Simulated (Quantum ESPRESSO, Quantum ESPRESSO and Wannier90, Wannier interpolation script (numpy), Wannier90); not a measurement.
**1T TiSe2 monolayer: spin Hall conductivity from Wannier functions**

Aim: the intrinsic spin Hall conductivity of 1T TiSe2 monolayer and its change with filling.

Calculated with Quantum ESPRESSO and Wannier90; PBE, plane waves, spinors with spin–orbit coupling; Wannier interpolation.

## 1. The structure

The cell holds 3 atoms: 1 Ti and 2 Se. Cell: a = 3.842 Å, b = 3.842 Å, c = 16.230 Å, α = 90.0°, β = 90.0°, γ = 120.0°. own sheet built from covalent radii, 13 A of vacuum; start for a relaxation. Vacuum lies along c.

 

## 2. Coarse relaxation

The built sheet is only a guess, so atoms and in-plane cell are relaxed first, cheaply: no spin–orbit coupling and a coarse mesh. The height of the cell is held.

relax.in

```
&control
  calculation = 'vc-relax', prefix = 'w', outdir = './tmp', pseudo_dir = './pseudo', forc_conv_thr = 2e-03, etot_conv_thr = 1e-5, nstep = 45
/
&system
  ibrav = 0, nat = 3, ntyp = 2
  ecutwfc = 77
  occupations = 'smearing', smearing = 'fd', degauss = 0.003675
/
&electrons
  conv_thr = 1e-09, mixing_beta = 0.4, electron_maxstep = 100
/
&ions
/
&cell
  cell_dofree = '2Dxy', press_conv_thr = 2.0
/
CELL_PARAMETERS angstrom
 3.8416000000 0.0000000000 0.0000000000
 -1.9208000000 3.3269230000 0.0000000000
 0.0000000000 0.0000000000 16.2300000000
ATOMIC_SPECIES
 Ti 1.0 Ti.upf
 Se 1.0 Se.upf
ATOMIC_POSITIONS crystal
 Ti 0.0000000000 0.0000000000 0.5000000000
 Se 0.3333333300 0.6666666700 0.5995455000
 Se 0.6666666700 0.3333333300 0.4004545000
K_POINTS automatic
 5 5 1 0 0 0
```

Started as:

```console
$ OMP_NUM_THREADS=1 mpirun -n 4 pw.x -nk 4 -in relax.in > relax.out
```

Output:

```text
[excerpt: banner, timings and solver notes left out]
Program PWSCF v.7.5 starts
     bravais-lattice index     =            0
     lattice parameter (alat)  =       7.2596  a.u.
     unit-cell volume          =    1399.8130 (a.u.)^3
     number of atoms/cell      =            3
     number of atomic types    =            2
     number of electrons       =        44.00
     number of Kohn-Sham states=           26
[...]
Called by electrons:
     Called by c_bands:
     Called by *egterg:
     Called by h_psi:
                                        0.00s GPU  (    1319 calls)
     General routines
     Parallel routines
=------------------------------------------------------------------------------=
   JOB DONE.
=------------------------------------------------------------------------------=
=------------------------------------------------------------------------------=
   JOB DONE.
=------------------------------------------------------------------------------=
[key lines of the parts left out:]
!    total energy              =    -603.89912251 Ry
the Fermi energy is     0.3646 ev
convergence has been achieved in  15 iterations
```

It took 3.2 min on 4 MPI ranks of Arm Neoverse V2, shared host.

Over 11 geometries the lattice constant goes from 3.842 to 3.528 Å and the thickness between the outer atoms from 3.23 to 3.12 Å; the total force ends at 0.0098 eV/Å.

## 3. Relaxation

A finer mesh and a tighter force limit finish the relaxation; a new start also renews the basis for the changed cell.

relax.in

```
&control
  calculation = 'vc-relax', prefix = 'w', outdir = './tmp', pseudo_dir = './pseudo', forc_conv_thr = 4e-04, etot_conv_thr = 1e-5, nstep = 45
/
&system
  ibrav = 0, nat = 3, ntyp = 2
  ecutwfc = 77
  occupations = 'smearing', smearing = 'fd', degauss = 0.003675
/
&electrons
  conv_thr = 1e-09, mixing_beta = 0.4, electron_maxstep = 100
/
&ions
/
&cell
  cell_dofree = '2Dxy', press_conv_thr = 0.5
/
CELL_PARAMETERS angstrom
 3.5278695654 0.0000000000 0.0000000000
 -1.7639347827 3.0552246648 0.0000000000
 0.0000000000 0.0000000000 16.2300000000
ATOMIC_SPECIES
 Ti 1.0 Ti.upf
 Se 1.0 Se.upf
ATOMIC_POSITIONS crystal
 Ti -0.0000000000 0.0000000000 0.5000000000
 Se 0.3333333333 0.6666666667 0.5959700031
 Se 0.6666666667 0.3333333333 0.4040299969
K_POINTS automatic
 7 7 1 0 0 0
```

Output:

```text
[excerpt: banner, timings and solver notes left out]
[banner, memory and clock lines left out]
     bravais-lattice index     =            0
     lattice parameter (alat)  =       6.6667  a.u.
     unit-cell volume          =    1180.5130 (a.u.)^3
     number of atoms/cell      =            3
     number of atomic types    =            2
     number of electrons       =        44.00
     number of Kohn-Sham states=           26
[...]
total   stress  (Ry/bohr**3)                   (kbar)     P=       -1.14
  -0.00000285   0.00000000   0.00000000           -0.42        0.00        0.00
  -0.00000000  -0.00000285   0.00000000           -0.00       -0.42        0.00
   0.00000000   0.00000000  -0.00001746            0.00        0.00       -2.57
     XML data file, charge density, pseudopotentials, collected wavefunctions
                                        0.00s GPU  (     564 calls)
                                        0.00s GPU  (     564 calls)
[key lines of the parts left out:]
!    total energy              =    -603.90115704 Ry
the Fermi energy is     0.3468 ev
convergence has been achieved in  15 iterations
```

It took 59 s on 4 MPI ranks; 3.9 min of CPU time.

Over 4 geometries the lattice constant goes from 3.528 to 3.525 Å and the thickness between the outer atoms from 3.12 to 3.11 Å; the total force ends at 0.0021 eV/Å.

## 4. SCF on spinors

A spin Hall current needs spin–orbit coupling here, so the states are spinors from the start. The run fixes the density and the energy scale for the windows of the Wannier step.

scf.in

```
&control
  calculation = 'scf', prefix = 'w', outdir = './tmp', pseudo_dir = './pseudo'
/
&system
  ibrav = 0, nat = 3, ntyp = 2
  ecutwfc = 73
  occupations = 'smearing', smearing = 'fd', degauss = 0.003675
  nbnd = 59
  noncolin = .true., lspinorb = .true.
/
&electrons
  conv_thr = 1e-09, mixing_beta = 0.4, mixing_mode = 'plain', electron_maxstep = 100
/
CELL_PARAMETERS angstrom
 3.52450554 0.00000000 0.00000000
 -1.76225277 3.05231134 0.00000000
 0.00000000 0.00000000 16.23000000
ATOMIC_SPECIES
 Ti 1.0 Ti.upf
 Se 1.0 Se.upf
ATOMIC_POSITIONS crystal
 Ti 0.00000000 -0.00000000 0.50000000
 Se 0.33333333 0.66666667 0.59579000
 Se 0.66666667 0.33333333 0.40421000
K_POINTS automatic
 7 7 1 0 0 0
```

Started as:

```console
$ OMP_NUM_THREADS=1 mpirun -n 4 pw.x -nk 4 -in scf.in > scf.out
```

Output:

```text
[excerpt: banner, timings and solver notes left out]
[banner, memory and clock lines left out]
     bravais-lattice index     =            0
     lattice parameter (alat)  =       6.6604  a.u.
     unit-cell volume          =    1178.2628 (a.u.)^3
     number of atoms/cell      =            3
     number of atomic types    =            2
     number of electrons       =        44.00
     number of Kohn-Sham states=           59
     kinetic-energy cutoff     =      73.0000  Ry
     charge density cutoff     =     292.0000  Ry
     scf convergence threshold =      1.0E-09
     mixing beta               =       0.4000
     number of iterations used =            8  plain     mixing
     Exchange-correlation= PBE
                           (   1   4   3   4   0   0   0)
     Non magnetic calculation with spin-orbit
     celldm(1)=   6.660350  celldm(2)=   0.000000  celldm(3)=   0.000000
     celldm(4)=   0.000000  celldm(5)=   0.000000  celldm(6)=   0.000000
     crystal axes: (cart. coord. in units of alat)
               a(1) = (   1.000000   0.000000   0.000000 )
               a(2) = (  -0.500000   0.866025   0.000000 )
               a(3) = (   0.000000   0.000000   4.604901 )
     reciprocal axes: (cart. coord. in units 2 pi/alat)
               b(1) = (  1.000000  0.577350 -0.000000 )
               b(2) = (  0.000000  1.154701  0.000000 )
               b(3) = (  0.000000 -0.000000  0.217160 )
     PseudoPot. # 1 for Ti read from file:
     ./pseudo/Ti.upf
     Pseudo is Norm-conserving + core correction, Zval = 12.0
     Generated using ONCVPSP code by D. R. Hamann
     PseudoPot. # 2 for Se read from file:
     ./pseudo/Se.upf
     Pseudo is Norm-conserving + core correction, Zval = 16.0
     Generated using ONCVPSP code by D. R. Hamann
     atomic species   valence    mass     pseudopotential
     Ti               12.00     1.00000     Ti( 1.00)
     Se               16.00     1.00000     Se( 1.00)
     12 Sym. Ops., with inversion, found
   Cartesian axes
     site n.     atom                  positions (alat units)
         1        Ti     tau(   1) = (   0.0000000   0.0000000   2.3024506  )
         2        Se     tau(   2) = (  -0.0000000   0.5773503   2.7435541  )
         3        Se     tau(   3) = (   0.5000000   0.2886751   1.8613471  )
     number of k points=     8  Fermi-Dirac smearing, width (Ry)=  0.0037
                       cart. coord. in units 2pi/alat
        k(    1) = (   0.0000000   0.0000000   0.0000000), wk =   0.0204082
[... cut ...]
   -47.3678 -47.3678 -46.5100 -46.5100 -46.5100 -46.5100 -46.4868 -46.4868
   -46.4863 -46.4863 -46.4707 -46.4707 -46.4702 -46.4702 -33.9014 -33.9014
   -33.2542 -33.2542 -33.2345 -33.2345 -12.6636 -12.6636 -12.0692 -12.0692
    -3.4067  -3.4067  -3.0541  -3.0541  -2.2434  -2.2434  -1.5939  -1.5939
    -1.0908  -1.0908  -0.4793  -0.4793   1.0481   1.0481   1.6232   1.6232
     2.0113   2.0113   3.1356   3.1356   3.2647   3.2647   6.0792   6.0792
     6.4682   6.4682   7.5438
          k = 0.1429 0.4124 0.0000 ( 12404 PWs)   bands (ev):
   -57.2180 -57.2180 -47.3979 -47.3979 -47.3975 -47.3975 -47.3682 -47.3682
   -47.3676 -47.3676 -46.5098 -46.5098 -46.5095 -46.5095 -46.4869 -46.4869
   -46.4860 -46.4860 -46.4705 -46.4705 -46.4700 -46.4700 -33.9131 -33.9131
   -33.2753 -33.2753 -33.2359 -33.2359 -12.1088 -12.1088 -11.8412 -11.8412
    -3.8448  -3.8448  -3.4573  -3.4573  -2.5013  -2.5013  -2.0310  -2.0310
    -1.5772  -1.5772  -1.1150  -1.1150   1.0503   1.0503   1.7340   1.7340
     2.0692   2.0692   3.0262   3.0262   3.7876   3.7876   6.7300   6.7300
     7.3082   7.3082   7.7236
          k = 0.1429 0.5774 0.0000 ( 12449 PWs)   bands (ev):
   -57.2167 -57.2167 -47.3980 -47.3980 -47.3977 -47.3977 -47.3683 -47.3683
   -47.3677 -47.3677 -46.5099 -46.5099 -46.5096 -46.5096 -46.4870 -46.4870
   -46.4862 -46.4862 -46.4706 -46.4706 -46.4701 -46.4701 -33.9184 -33.9184
   -33.2847 -33.2847 -33.2363 -33.2363 -11.8157 -11.8157 -11.7338 -11.7338
    -4.4396  -4.4396  -3.6089  -3.6089  -2.3015  -2.3015  -2.0760  -2.0760
    -1.7071  -1.7071  -1.4753  -1.4753   0.9856   0.9856   1.8283   1.8283
     2.0549   2.0549   3.2627   3.2627   3.8967   3.8967   6.7370   6.7370
     6.8402   6.8402   8.5121
          k = 0.2857 0.4949 0.0000 ( 12457 PWs)   bands (ev):
   -57.2164 -57.2164 -47.3980 -47.3980 -47.3978 -47.3978 -47.3682 -47.3682
   -47.3678 -47.3678 -46.5098 -46.5098 -46.5097 -46.5097 -46.4869 -46.4869
   -46.4864 -46.4864 -46.4704 -46.4704 -46.4702 -46.4702 -33.9191 -33.9191
   -33.2836 -33.2836 -33.2405 -33.2405 -11.7528 -11.7528 -11.7074 -11.7074
    -3.8892  -3.8892  -3.5808  -3.5808  -2.9512  -2.9512  -2.2580  -2.2580
    -1.9614  -1.9614  -1.6727  -1.6727   1.4819   1.4819   1.7717   1.7717
     1.9409   1.9409   3.0090   3.0090   3.6869   3.6869   7.2756   7.2756
     7.4716   7.4717   8.0367
     the Fermi energy is     0.3539 ev
!    total energy              =    -603.79636241 Ry
     estimated scf accuracy    <          1.0E-10 Ry
     smearing contrib. (-TS)   =      -0.00061648 Ry
     internal energy E=F+TS    =    -603.79574593 Ry
     The total energy is F=E-TS. E is the sum of the following terms:
     one-electron contribution =   -1886.74075738 Ry
     hartree contribution      =     938.31733289 Ry
     xc contribution           =    -114.24973493 Ry
     ewald contribution        =     458.87741349 Ry
     convergence has been achieved in  11 iterations
     XML data file, charge density, pseudopotentials, collected wavefunctions
                                        0.00s GPU  (     117 calls)
                                        0.00s GPU  (     117 calls)
```

Run time: 55 s. Hardware: 4 MPI ranks.

Read from the output:

| Quantity | Value |
| --- | --- |
| Fermi energy | 0.3539 eV |

The run, held to time reversal, converged; its Fermi energy lies at 0.35 eV on this program's zero.

## 5. Reference path

A path that lies mostly off the mesh serves as the test of the interpolation.

bands.in

```
&control
  calculation = 'bands', prefix = 'w', outdir = './tmp', pseudo_dir = './pseudo', verbosity = 'low'
/
&system
  ibrav = 0, nat = 3, ntyp = 2
  ecutwfc = 73
  occupations = 'smearing', smearing = 'fd', degauss = 0.003675
  nbnd = 59
  noncolin = .true., lspinorb = .true.
/
&electrons
  conv_thr = 1e-09, mixing_beta = 0.4, mixing_mode = 'plain', electron_maxstep = 100, diago_full_acc = .true.
/
CELL_PARAMETERS angstrom
 3.52450554 0.00000000 0.00000000
 -1.76225277 3.05231134 0.00000000
 0.00000000 0.00000000 16.23000000
ATOMIC_SPECIES
 Ti 1.0 Ti.upf
 Se 1.0 Se.upf
ATOMIC_POSITIONS crystal
 Ti 0.00000000 -0.00000000 0.50000000
 Se 0.33333333 0.66666667 0.59579000
 Se 0.66666667 0.33333333 0.40421000
K_POINTS crystal_b
4
 0.00000000 0.00000000 0.00000000 10
 0.50000000 0.00000000 0.00000000 10
 0.33333333 0.33333333 0.00000000 10
 0.00000000 0.00000000 0.00000000 10
```

Started as:

```console
$ OMP_NUM_THREADS=1 mpirun -n 4 pw.x -nk 4 -in bands.in > bands.out
```

Output:

```text
[excerpt: banner, timings and solver notes left out]
[banner, memory and clock lines left out]
     bravais-lattice index     =            0
     lattice parameter (alat)  =       6.6604  a.u.
     unit-cell volume          =    1178.2628 (a.u.)^3
     number of atoms/cell      =            3
     number of atomic types    =            2
     number of electrons       =        44.00
     number of Kohn-Sham states=           59
     kinetic-energy cutoff     =      73.0000  Ry
     charge density cutoff     =     292.0000  Ry
     Exchange-correlation= PBE
[...]
-47.3678 -47.3678 -46.5102 -46.5102 -46.5101 -46.5101 -46.4865 -46.4865
   -46.4862 -46.4862 -46.4709 -46.4709 -46.4703 -46.4703 -33.8870 -33.8870
   -33.2369 -33.2369 -33.2209 -33.2209 -13.2521 -13.2521 -12.3369 -12.3369
    -4.1079  -4.1079  -1.8188  -1.8188  -1.6856  -1.6856  -1.0689  -1.0689
     0.7504   0.7504   0.8709   0.8709   0.8738   0.8738   1.0663   1.0663
     1.2028   1.2028   3.8084   3.8084   3.9935   3.9935   4.9567   4.9567
     5.5922   5.5922   6.3091
     XML data file, pseudopotentials, collected wavefunctions
                                        0.00s GPU  (     480 calls)
                                        0.00s GPU  (     480 calls)
```

Elapsed: 3 min, on 4 MPI ranks.

## 6. Non-self-consistent run

This interface needs every point of a uniform mesh, without symmetry, and many empty states for the outer window.

nscf.in

```
&control
  calculation = 'nscf', prefix = 'w', outdir = './tmp', pseudo_dir = './pseudo', verbosity = 'low'
/
&system
  ibrav = 0, nat = 3, ntyp = 2
  ecutwfc = 73
  occupations = 'smearing', smearing = 'fd', degauss = 0.003675
  nbnd = 122
  noncolin = .true., lspinorb = .true.
  nosym = .true., noinv = .true.
/
&electrons
  conv_thr = 1e-09, mixing_beta = 0.4, mixing_mode = 'plain', electron_maxstep = 100, diago_full_acc = .true.
/
CELL_PARAMETERS angstrom
 3.52450554 0.00000000 0.00000000
 -1.76225277 3.05231134 0.00000000
 0.00000000 0.00000000 16.23000000
ATOMIC_SPECIES
 Ti 1.0 Ti.upf
 Se 1.0 Se.upf
ATOMIC_POSITIONS crystal
 Ti 0.00000000 -0.00000000 0.50000000
 Se 0.33333333 0.66666667 0.59579000
 Se 0.66666667 0.33333333 0.40421000
K_POINTS crystal
25
 0.0000000000 0.0000000000 0.0000000000 0.04000000
 0.0000000000 0.2000000000 0.0000000000 0.04000000
 0.0000000000 0.4000000000 0.0000000000 0.04000000
 ... (the rest of the uniform mesh)
```

Started as:

```console
$ OMP_NUM_THREADS=1 mpirun -n 4 pw.x -nk 4 -in nscf.in > nscf.out
```

Output:

```text
[excerpt: banner, timings and solver notes left out]
[banner, memory and clock lines left out]
     bravais-lattice index     =            0
     lattice parameter (alat)  =       6.6604  a.u.
     unit-cell volume          =    1178.2628 (a.u.)^3
     number of atoms/cell      =            3
     number of atomic types    =            2
     number of electrons       =        44.00
     number of Kohn-Sham states=          122
     kinetic-energy cutoff     =      73.0000  Ry
     charge density cutoff     =     292.0000  Ry
[...]
14.8596  14.8596  15.1818  15.1818  15.8290  15.8290  16.0356  16.0356
    16.5221  16.5221  17.3239  17.3239  17.4224  17.4224  17.8137  17.8137
    18.3688  18.3688  18.8544  18.8544  18.9094  18.9094  19.6657  19.6657
    20.2323  20.2323  20.3211  20.3211  21.2026  21.2026  21.8366  21.8366
    22.2743  22.2743
     the Fermi energy is     0.3830 ev
     (compare with:     0.3539 eV, computed in scf)
     XML data file, pseudopotentials, collected wavefunctions
                                        0.00s GPU  (     536 calls)
                                        0.00s GPU  (     536 calls)
```

Run time: 8.8 min. Hardware: 4 MPI ranks; 35 min of CPU time.

## 7. Overlaps, projections and spin matrices

Overlaps between neighbouring points give spreads and the position operator; the spin matrices serve the spin current.

pw2wan.in

```
&inputpp
  outdir = './tmp', prefix = 'w', seedname = 'w'
  write_mmn = .true., write_amn = .true., write_spn = .true., spn_formatted = .true.
/
```

Started as:

```console
$ OMP_NUM_THREADS=1 mpirun -n 4 pw2wannier90.x -in pw2wan.in > pw2wannier90.out
```

Output:

```text
[excerpt: banner, timings and solver notes left out]
[banner, memory and clock lines left out]
     Reading nscf_save data
     ./tmp/w.save/
     IMPORTANT: XC functional enforced from input :
     Exchange-correlation= PBE
                           (   1   4   3   4   0   0   0)
     Any further DFT definition will be discarded
     Please, verify this is what you really want
     Reading collected, re-writing distributed wavefunctions
      Spin CASE ( non-collinear )
  Wannier mode is: standalone
  -----------------
  *** Reading nnkp
  -----------------
[...]
0.000000    0.000000    2.302451  2  1  1    1.000000
[... cut ...]
  *** Compute  A projections
  Number of local k points =       25
  AMN calculated
  ---------------
  *** Compute  M
  ---------------
  Number of local k points =       25
  MMN calculated
  ------------------
  *** Compute  Spin
  ------------------
  Number of local k points =       25
  SPIN calculated
  *** Orbital terms are not computed
  *** SHC terms are not computed
  ----------------
  *** Write bands
  ----------------
  *** Plot info is not printed
  *** Parity info is not printed
  ------------
  *** Stop pp
  ------------
     Internal routines:
     Internal routines:
```

The job ended after 46 s (4 MPI ranks).

[end of part 1 of 2]

[Logs and program files are shortened in this print: banners, set-up blocks, solver, clock and traceback lines can be left out without a mark of their own.]

[Logs are printed without paths, hosts, clocks, repeated set-up lines and the standing remarks that a program may print on its own settings, such as how far it seeks lower states.]

[Hosts, paths, dates, database ids (printed as entryN), source tags and the programs' standing remarks are cut or masked in the printed files.]

[Where a cell is said to come from a database of computed structures, the database is the Materials Project.]

[Lattice constants of own cells that a recipe calls measured were typed without a cited source.]
